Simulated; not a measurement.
# Simulated STM of Cu(100)-c(2x2)-Ge, bridge site, part 3 of 3

Wanted: filled- and empty-state images of Cu(100)-c(2x2)-Ge, bridge site.

Plane-wave DFT, PBE-D3(BJ), built-in PAW (the session's first sound run).

So far, work function, upper face (eV): step 2 (relaxing the slab) 4.59; step 3 (images and spectra) 4.62.

### Step 4. Varying the input

Level of this step: plane-wave DFT, PBE-D3(BJ), built-in PAW; Tersoff-Hamann images.

A run with a changed input: it repeats the earlier run that gave the images with kpoints.mp_grid.grid from [16, 16, 1] to [4, 4, 1]; its output block differs too.

The input, input.yaml:

```yaml
crystal:
  lattice:
    - [3.61, 0.0, 0.0]
    - [0.0, 3.61, 0.0]
    - [0.0, 0.0, 24.6455612522]
  atoms:
    - { symbol: Cu, position: [0.0, 0.5, 0.3448896908] }
    - { symbol: Cu, position: [0.5, 0.0, 0.3448896908] }
    - { symbol: Cu, position: [0.0, 0.0, 0.418128031] }
    - { symbol: Cu, position: [0.5, 0.5, 0.418128031] }
    - { symbol: Cu, position: [0.0014632856, 0.5014632856, 0.4897671657] }
    - { symbol: Cu, position: [0.4985367144, -0.0014632856, 0.4897671657] }
    - { symbol: Cu, position: [-0.0062231474, 0.0062231474, 0.5621542685] }
    - { symbol: Cu, position: [0.5062231474, 0.4937768526, 0.5621542685] }
    - { symbol: Ge, position: [0.25, 0.75, 0.6430356742] }
kpoints:
  mp_grid: { grid: [4, 4, 1] }
hamiltonian:
  xc: pbe
  dispersion: d3bj
scf:
  occupations: { method: fermi_dirac, width: 0.05 }
  convergence: { dr2_threshold: 1.0e-09 }
  n_extra_bands: 20
efield:
  axis: 3
  dipole_correction: true
  ramp_position: 0.97
  ramp_width: 0.06
output:
  band_densities: [{ e_range: [-0.7, 0] }, { e_range: [0, 0.7] }]
  write_potential: true
  write_density: true
  volumetric_format: npy
```

Command:

```sh
$ dft run input.yaml --threads 4 --pin off --max-ram 6144MiB --backend cpu --events-out ev --progress --plain --runs-dir out
```

Numbers of over 12 decimals in the logs are rounded to 6 here.

The log of the run:

```text
[...]
Crystal: 9 atoms, lattice volume = 321.183 Å³
Basis set: ecut = 420 eV, 6283 PW (Γ)
Bands: 103, of which v1, the nominal top of the filled ones, is band 83 counted from 1 (82 counted from 0)
Symmetry: 4 space group operations
[...]
k-points: 7 of 16
[...]
SCF iter   1: F=—  HF=-57297.423880 eV  |F-HF|=—  |Δ(HF+E_count)|=         —  Δρ=2.79e-3  dr2=2.07e-1  ethr=1.77e-3  p=-0.015 e·Å  D=-8.62e-3 V/Å  ΔV_dip=0.21 eV  dr2_dipole=1.04e-1  V_vac-E_F(+/−)=4.63/4.42 eV  ⟨swp⟩=7.3  Hψ=3039  notcnv=0  defer=37
[...]
SCF iter  17: F=-57297.426150 eV  HF=-57297.426150 eV  |F-HF|=9.02e-10  |Δ(HF+E_count)|=   2.98e-9  Δρ=3.43e-7  dr2=5.72e-10  ethr=1.00e-12  p=0.001 e·Å  D=7.82e-4 V/Å  ΔV_dip=-0.02 eV  dr2_dipole=1.38e-12  V_vac-E_F(+/−)=4.50/4.52 eV  ⟨swp⟩=14.4  Hψ=2887  notcnv=0
SCF 1 converged in 17 iterations: F = -57297.426150 eV  dr2 = 5.72e-10
[...]
SCF converged after 17 iterations
Free energy (F): -57297.426150 eV
[...]
Internal energy: -57297.349152 eV  (E = F + TS)
E sigma→0 (E₀):  -57297.387651 eV
Entropy (-TS):   -0.076998 eV (-8.555 meV/atom)
Fermi energy:    2.704449 eV
Dipole field:    D = 0.000781 V/Å  (p = 0.001385 e·Å, saw-weighted, corrected)
Work function:   Φ+ = 4.5050 eV   Φ− = 4.5242 eV
[...]
--- Band table (eV; the first three rows and the last of 7) ---
  k-point 0: bands = [... 79 lower, 1.2757, 1.6665, 1.8243, 3.4223, 4.8233, 4.9288, 5.2207, 5.6752, ... 16 higher]
  k-point 1: bands = [... 79 lower, 1.2821, 1.3519, 1.8046, 2.6813, 2.9015, 4.3644, 4.7067, 5.7611, ... 16 higher]
  k-point 2: bands = [... 79 lower, 1.1347, 1.1460, 1.4135, 1.9259, 2.6384, 3.5735, 4.5926, 5.8352, ... 16 higher]
  k-point 6: bands = [... 79 lower, 1.7543, 2.0245, 2.1105, 2.1651, 2.3827, 2.3981, 2.6649, 2.6656, ... 16 higher]
--- Band densities, each state counted as filled ---
  window                                       electrons  max residual (eV)  cut levels
  e_range: [-0.7, 0]                            2.125000             1.5e-6           0
  e_range: [0, 0.7]                             2.000000             3.0e-5           0
```

Elapsed: 10 s, on 4 threads of Arm Neoverse V1, shared host; peak memory 0.99 GiB; 40 s of CPU time.

```tsv
quantity	this run	earlier run	difference
work function, upper face (eV)	4.505	4.623	-0.12
dipole along the normal (e·Å)	0.001385	-0.005196	0.0066
decay constant at -0.7 V (Å⁻¹)	1.200	1.183	0.016
corrugation at -0.7 V, setpoint from 3.5 Å (Å)	0.4303	0.3047	0.13
decay constant at +0.7 V (Å⁻¹)	1.131	1.165	-0.034
corrugation at +0.7 V, setpoint from 3.5 Å (Å)	0.4317	0.4115	0.020
```

What moves beyond 0.01 in its unit (for the dipole 0.5 % and 5e-5 e·Å, for corrugations under 0.1 Å a tenth of their size): dipole along the normal (+0.00658 e·Å), corrugation at -0.7 V, setpoint from 3.5 Å (+0.126 Å), work function, upper face (-0.118 eV), decay constant at +0.7 V (-0.0342 Å⁻¹) and corrugation at +0.7 V, setpoint from 3.5 Å (+0.0202 Å), among others.

The change shows in the results, which are not taken further.

### Step 5. The same run with other settings: accuracy = "high"

Another changed input: it repeats the earlier run that gave the images with accuracy to high; its output block differs too.

input.yaml, as its differences from that of step 4:

```diff
@@ -16,3 +16,3 @@
 kpoints:
-  mp_grid: { grid: [4, 4, 1] }
+  mp_grid: { grid: [16, 16, 1] }
 hamiltonian:
@@ -34 +34,2 @@
   volumetric_format: npy
+accuracy: high
```

The log of the run:

```text
[...]
Crystal: 9 atoms, lattice volume = 321.183 Å³
Basis set: ecut = 420 eV, 6283 PW (Γ)
Bands: 103, of which v1, the nominal top of the filled ones, is band 83 counted from 1 (82 counted from 0)
Symmetry: 4 space group operations
[...]
k-points: 73 of 256
[...]
SCF iter   1: F=—  HF=-57297.611666 eV  |F-HF|=—  |Δ(HF+E_count)|=         —  Δρ=2.03e-3  dr2=3.42e-2  ethr=1.77e-3  p=-0.015 e·Å  D=-8.63e-3 V/Å  ΔV_dip=0.21 eV  dr2_dipole=7.17e-3  V_vac-E_F(+/−)=4.65/4.43 eV  ⟨swp⟩=7.1  Hψ=31259  notcnv=0  defer=545
[...]
SCF iter  13: F=-57297.618862 eV  HF=-57297.618862 eV  |F-HF|=1.48e-9  |Δ(HF+E_count)|=   1.11e-8  Δρ=3.80e-7  dr2=5.50e-10  ethr=1.00e-12  p=-0.005 e·Å  D=-2.93e-3 V/Å  ΔV_dip=0.07 eV  dr2_dipole=1.51e-11  V_vac-E_F(+/−)=4.62/4.55 eV  ⟨swp⟩=13.5  Hψ=33191  notcnv=0
SCF 1 converged in 13 iterations: F = -57297.618862 eV  dr2 = 5.50e-10
[...]
SCF converged after 13 iterations
Free energy (F): -57297.618862 eV
[...]
Internal energy: -57297.580824 eV  (E = F + TS)
E sigma→0 (E₀):  -57297.599843 eV
Entropy (-TS):   -0.038038 eV (-4.226 meV/atom)
Fermi energy:    2.662118 eV
Dipole field:    D = -0.002928 V/Å  (p = -0.005197 e·Å, saw-weighted, corrected)
Work function:   Φ+ = 4.6228 eV   Φ− = 4.5507 eV
[...]
--- Band table (eV; the first three rows and the last of 73) ---
  k-point 0: bands = [... 79 lower, 1.1992, 1.5857, 1.8008, 3.3803, 4.7776, 4.8809, 5.2117, 5.6662, ... 16 higher]
  k-point 1: bands = [... 79 lower, 1.1930, 1.5496, 1.8789, 3.4635, 4.3762, 4.9386, 5.0692, 5.5643, ... 16 higher]
  k-point 2: bands = [... 79 lower, 1.1736, 1.4562, 2.0826, 3.3883, 3.8609, 4.4092, 5.2423, 5.5640, ... 16 higher]
  k-point 72: bands = [... 79 lower, 1.7268, 1.9869, 2.0750, 2.1384, 2.3327, 2.3473, 2.6012, 2.6018, ... 16 higher]
--- Band densities, each state counted as filled ---
  window                                       electrons  max residual (eV)  cut levels
  e_range: [-0.7, 0]                            2.273438             3.4e-6           0
  e_range: [0, 0.7]                             2.078125             4.8e-4           0
```

Run time: 1.9 min. Hardware: 4 threads; peak memory 2.7 GiB; 7.7 min of CPU time.

This step gave:

| Quantity | Value |
| --- | --- |
| dipole along the normal | -0.005197 e·Å |
| step between the vacuum levels | 0.07215 eV |

Tip height over the top atom over a1 and a2. Constant current at the density 6.218e-05 e/Å^3, sample bias -0.7 V.

Ten even steps from '_' (3.33 Å) to '@' (3.64 Å), each cell a mean:
```
****######%%%%%%%%%%%%######****++======------------====++++
**####%%%%%%%%%%%%%%%%%%%%####****++++====--------====++++**
####%%%%%%@@@@@@@@@@@@%%%%%%####****++++============++++****
##%%%%%%@@@@@@@@@@@@@@@@%%%%%%##****++++++========++++++**##
##%%%%@@@@@@@@@@@@@@@@@@@@%%%%####****++++========++++****##
##%%%%@@@@@@@@@@@@@@@@@@@@%%%%####****++++========++++****##
##%%%%%%@@@@@@@@@@@@@@@@%%%%%%####**++++++========++++++**##
####%%%%@@@@@@@@@@@@@@@@%%%%####****++++============++++****
**####%%%%%%%%@@@@%%%%%%%%####****++++======----======++++**
****######%%%%%%%%%%%%%%####****++++====------------====++++
++******##################****++++====----::::::::------==++
==++++********####********++++====----::::::::::::::::----==
====++++++************++++++====----::::............::::----
----====++++++++++++++++======----::::....________......::::
::----======++++++++======------::......____________......::
::----====================----::::....________________....::
::----==================------::::....________________....::
::----========++++========----::::....______________......::
----======++++++++++++======----::::....__________......::::
======++++++********++++++====----::::..............::::::--
==++++******************++++++====----::::......::::::----==
++++****################****++++====----::::::::::::----====
```
Columns: a1 from 0 to 0.967; rows upwards: a2 from 0 to 0.967.

Tip height over the top atom over a1 and a2. Constant current at the density 5.182e-05 e/Å^3, sample bias +0.7 V.

Ten even steps from '0' (3.25 Å) to '9' (3.66 Å), each cell a mean:
```
677788888888776655444333344556
778888999988877766554444445566
788899999999887766655444555667
788999999999988776655555556667
888999999999988877665555556677
888999999999988877665555556677
788999999999988776665555556667
788899999999888776655554555667
778888999998887766554444445566
677788888888777665544433444556
666777888877776655443333334445
556667777777665544332222223344
455566666666655443322111122234
344555666665554432211100111223
334455555555444322110000001122
334445555554443322100000000122
334445555554443322100000000122
334455555555443322110000001122
344555566555544332211000011223
455566666666554433221111122234
556667777776665544332222223344
566777777777766554433323333445
```
Columns: a1 from 0 to 0.967; rows upwards: a2 from 0 to 0.967.

```tsv
quantity	this run	earlier run	difference
work function, upper face (eV)	4.623	4.623	7.0e-5
work function, lower face (eV)	4.551	4.551	7.4e-5
dipole along the normal (e·Å)	-0.005197	-0.005196	-7.7e-7
decay constant at -0.7 V (Å⁻¹)	1.183	1.183	-5.6e-4
corrugation at -0.7 V, setpoint from 3.5 Å (Å)	0.3053	0.3047	5.8e-4
decay constant at +0.7 V (Å⁻¹)	1.165	1.165	-6.0e-4
corrugation at +0.7 V, setpoint from 3.5 Å (Å)	0.4116	0.4115	1.8e-4
```

Nothing in the table moves by 0.01 in its unit (for the dipole 0.5 % and 5e-5 e·Å).

### Step 6. Outcome

| Quantity | Value |
| --- | --- |
| work function | 4.62 eV |
| filled states, sample bias -0.2 V, setpoint the mean density at 3.5 Å | corrugation 0.38 Å, highest over Ge |
| filled states, sample bias -0.7 V, setpoint the mean density at 3.5 Å | corrugation 0.30 Å, highest over Ge |
| filled states, sample bias -1.5 V, setpoint the mean density at 3.5 Å | corrugation 0.32 Å, highest over Ge |
| empty states, sample bias +0.2 V, setpoint the mean density at 3.5 Å | corrugation 0.57 Å, highest over Ge |
| empty states, sample bias +0.7 V, setpoint the mean density at 3.5 Å | corrugation 0.41 Å, highest over Ge |
| empty states, sample bias +1.5 V, setpoint the mean density at 3.5 Å | corrugation 0.38 Å, highest over Ge |

The bright spots lie over Ge in the filled states and over Ge in the empty states, with corrugations from 0.30 to 0.57 Å. Between 3 and 5 Å the density falls as exp(−2κz) with κ from 1.10 to 1.25 Å⁻¹, so the current drops by a factor of 9.0 to 12 per ångström. The Tersoff-Hamann model takes an s-wave tip and leaves out forces between tip and sample. The in-plane cell was held at the value typed in, not relaxed. Spin-orbit coupling is left out.

[Logs are printed without paths, hosts, clocks, repeated set-up lines and the standing remarks that a program may print on its own settings, such as how far it seeks lower states.]

[Hosts, paths, dates, database ids (printed as entryN), source tags and the programs' standing remarks are cut or masked in the printed files.]
